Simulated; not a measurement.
# AsP (honeycomb bilayer): the gap up the ladder of methods, part 2 of 2

Aim: the gap of AsP (honeycomb bilayer) at several levels of theory on one structure, with the time that each takes.

Density functionals, hybrids and G0W0, plane waves, PAW. Known limits of the many-body steps: finite bands, screening cutoff and k mesh; no spin-orbit coupling in G0W0.

So far. Step 3 (PBE+SOC on the 6×6×1 mesh): Over mesh and listed points the gap is 0.740 eV, from k = (0.067, 0.067, 0.000) to k = (0.350, 0.000, 0.000). The least direct gap found is 1.506 eV, at k = (0.250, 0.000, 0.000). On the 6×6×1 mesh alone the same run gives 0.795 eV, so that mesh misses an edge of PBE+SOC: 0.795 − 0.740 = +0.055 eV.

**5. G0W0@PBE, 6×6×1 mesh, 519 empty bands, screening to 75 eV, PAW set soft_1 files**

G0W0 replaces the xc potential by a self-energy built once from the orbitals of the start. Levels are corrected in the window of bands that the input names, at points of the mesh.

This step: G0W0 on PBE, plane waves, PAW; PAW set soft_1.

Contents of input.yaml:

```yaml
crystal:
  lattice:
    - [3.4291732804, 0.0, 0.0]
    - [-1.7145866402, 2.9697511748, 0.0]
    - [0.0, 0.0, 34.6]
  atoms:
    - { symbol: P, position: [0.3333333333, 0.6666666667, 0.4559943005] }
    - { symbol: As, position: [0.6666666667, 0.3333333333, 0.4177698964] }
    - { symbol: P, position: [0.3333333333, 0.6666666667, 0.5822301036] }
    - { symbol: As, position: [0.6666666667, 0.3333333333, 0.5440144437] }
  periodic: [true, true, false]
kpoints:
  mp_grid: { grid: [6, 6, 1] }
hamiltonian:
  xc: pbe
  pseudopotentials: { kind: paw, paw: { folder: soft_1 } }
scf:
  occupations: { method: fixed }
  convergence: { dr2_threshold: 1.0e-10 }
gw:
  n_empty_bands: 519
  ecut_chi: 75.0
  qp_bands: [v2, c2]
  qp_kpoints: band_edges
  screening: { model: contour_deformation }
```

Launch:

```bash
> dft run input.yaml --threads 4 --pin off --max-ram 17510MiB --backend cpu --events-out ev --progress --plain --runs-dir out
```

Numbers of over 12 decimals in the logs are rounded to 6 here.

The log of the run:

```text
[...]
Crystal: 4 atoms, lattice volume = 352.359 Å³
Basis set: ecut = 420 eV, 6859 PW (Γ)
Bands: 24, of which v1, the nominal top of the filled ones, is band 20 counted from 1 (19 counted from 0)
Symmetry: 6 space group operations
[...]
k-points: 7 of 36 (time reversal used)
[...]
1    22     -2.8363    -8.9399    -3.7993   -13.2198  0.7395    -2.3514    -2.3556  root
[...]
6    19     -7.3104   -16.1604     1.8860   -13.7935  0.7249    -7.7989    -7.7912  root
     6    20     -7.2152   -16.0683     2.0797   -13.5143  0.6881    -7.6858    -7.6895  root
     6    21     -4.2904    -7.2973    -3.2728   -10.8541  0.7526    -4.0050    -4.0065  root
     6    22     -3.1718    -7.5897    -3.6730   -11.6338  0.7362    -2.7962    -2.8008  root
[key lines of the parts left out:]
SCF converged after 15 iterations
Free energy (F): -11223.330656 eV
Fermi energy:    -5.149584 eV
```

Elapsed: 6.8 min, on 4 threads of Arm Neoverse V1, shared host; peak memory 5.6 GiB; 27 min of CPU time.

Numbers from this step:

```yaml
bands_summed: 539
plane_waves_in_the_screening_matrix: 559
g0w0_gap_over_the_corrected_points: 1.605 eV
k_of_the_valence_top: 0, 0.1667, 0
k_of_the_conduction_bottom: 0.3333, 0.3333, 0
starting_gap_on_the_mesh: 0.8282 eV
z_at_the_valence_top: 0.7341
z_at_the_conduction_bottom: 0.7526
least_direct_g0w0_gap_over_the_corrected_points: 2.683 eV
```

Over 6 of 7 irreducible mesh points the G0W0 gap is 1.605 eV, from k = (0.000, 0.167, 0.000) to k = (0.333, 0.333, 0.000). The PBE gap of this run on the mesh is 0.828 eV. Other states bound it: the two that bound the G0W0 gap lie 0.859 eV apart in PBE, so state for state the correction is 1.605 − 0.859 = +0.746 eV, while gap against gap it is 1.605 − 0.828 = +0.777 eV.

**6. Gap and time by level**

Each gap is the least one over the points named; times are wall times on shared hosts, not benchmarks. A G0W0 time includes the run's own self-consistent start. Runs with listed points see these and the mesh alone, so an edge that moves elsewhere is missed. Rows marked * are further runs, not shown as steps, whose inputs differ from the G0W0 step on the same start in the columns given; solver thresholds can differ too.

```
    level   mesh       files, cutoff  bands summed, screening                          points  gap (eV)            valence top      conduction bottom  least direct gap (eV)     time
      PBE  6×6×1  soft_1 PAW, 420 eV                        -                   mesh and path     0.766  (0.067, 0.067, 0.000)  (0.350, 0.000, 0.000)                  1.542    4.7 s
  PBE+SOC  6×6×1  soft_1 PAW, 420 eV                        -          mesh and listed points     0.740  (0.067, 0.067, 0.000)  (0.350, 0.000, 0.000)                  1.506     17 s
    HSE06  6×6×1  soft_1 PAW, 420 eV                        -          mesh and listed points     1.369  (0.067, 0.067, 0.000)  (0.350, 0.000, 0.000)                  2.219  1.8 min
G0W0@PBE*  6×6×1  soft_1 PAW, 420 eV               230, 41 eV  6 of 7 irreducible mesh points     1.459  (0.000, 0.167, 0.000)  (0.333, 0.333, 0.000)                  2.595     70 s
 G0W0@PBE  6×6×1  soft_1 PAW, 420 eV               539, 75 eV  6 of 7 irreducible mesh points     1.605  (0.000, 0.167, 0.000)  (0.333, 0.333, 0.000)                  2.683  6.8 min
```

**7. Summary of results**

| Property | Result |
| --- | --- |
| PBE, over mesh and path | 0.766 eV |
| PBE+SOC, over mesh and listed points | 0.740 eV |
| HSE06, over mesh and listed points | 1.369 eV |
| G0W0@PBE (539 bands, 6×6×1), over 6 of 7 irreducible mesh points | 1.605 eV |
| known limits | finite bands, screening cutoff and k mesh; no spin-orbit coupling in G0W0 |

What this shows: The rows run from 0.740 eV (PBE+SOC) to 1.605 eV (G0W0@PBE (539 bands, 6×6×1)). They differ in bands and screening cutoff of G0W0 and the points over which the gap was sought as well as in level, so only pairs that share these are like for like. PBE+SOC against PBE: 0.740 − 0.766 = −0.026 eV, with the same mesh, set of files (read in its fully relativistic form for the spin-orbit run) and cutoff, and both edges at the same k points. The spin-orbit run sees mesh and listed points alone, so its gap is an upper bound: the coupling can move an edge off these points, the more so as this crystal has no centre of inversion, and the change over the zone, its sign included where it is small, is not known. HSE06 against PBE: 1.369 − 0.766 = +0.603 eV, with the same mesh, files and cutoff, and both edges at the same k points. G0W0@PBE (539 bands, 6×6×1) moves the gap of its own start on the mesh by 1.605 − 0.828 = +0.777 eV, with other states at the edges (they lie 0.859 eV apart at the start). Over mesh and path, PBE puts the valence top at k = (0.067, 0.067, 0.000) and conduction bottom at k = (0.350, 0.000, 0.000), where no G0W0 correction was computed. The G0W0 gap over the whole zone is therefore not known from this run; at its settings it can only be equal to or under the 1.605 eV found, and no correction is carried over from another point. For the start itself the gap is 0.766 eV over mesh and path and 0.828 eV on the mesh of the G0W0 run. What spin-orbit coupling does to the G0W0 levels was not computed, so no sum with the G0W0 gap is formed. For G0W0@PBE: from 230 bands and 41 eV to 539 bands and 75 eV the gap moves by 1.605 − 1.459 = +0.146 eV; bands and screening cutoff rise together, so their parts are not told apart. Two runs can't test a law of convergence, so the limit is not known. The G0W0 runs are scalar-relativistic. No pair of G0W0 runs that differ in the mesh alone is shown (6×6×1 is a supercell whose nearest images lie 21 Å apart), so the error from the mesh is not known here. G0W0 is shown with one set of atomic data (soft_1 PAW), so the error from the files is not known here.

[Paths, hosts, dates, memory and timing lines, banners, echoed tables and standing remarks are left out of the program output.]

[Logs are printed without paths, hosts, clocks, repeated set-up lines and the standing remarks that a program may print on its own settings, such as how far it seeks lower states.]

[Runs of the session that timed out or met a known fault of the program may be left out.]

[Cells called generated may have been cut or substituted from an entry of the Crystallography Open Database or the Materials Project.]

[Hosts, paths, dates, database ids (printed as entryN), source tags and the programs' standing remarks are cut or masked in the printed files.]
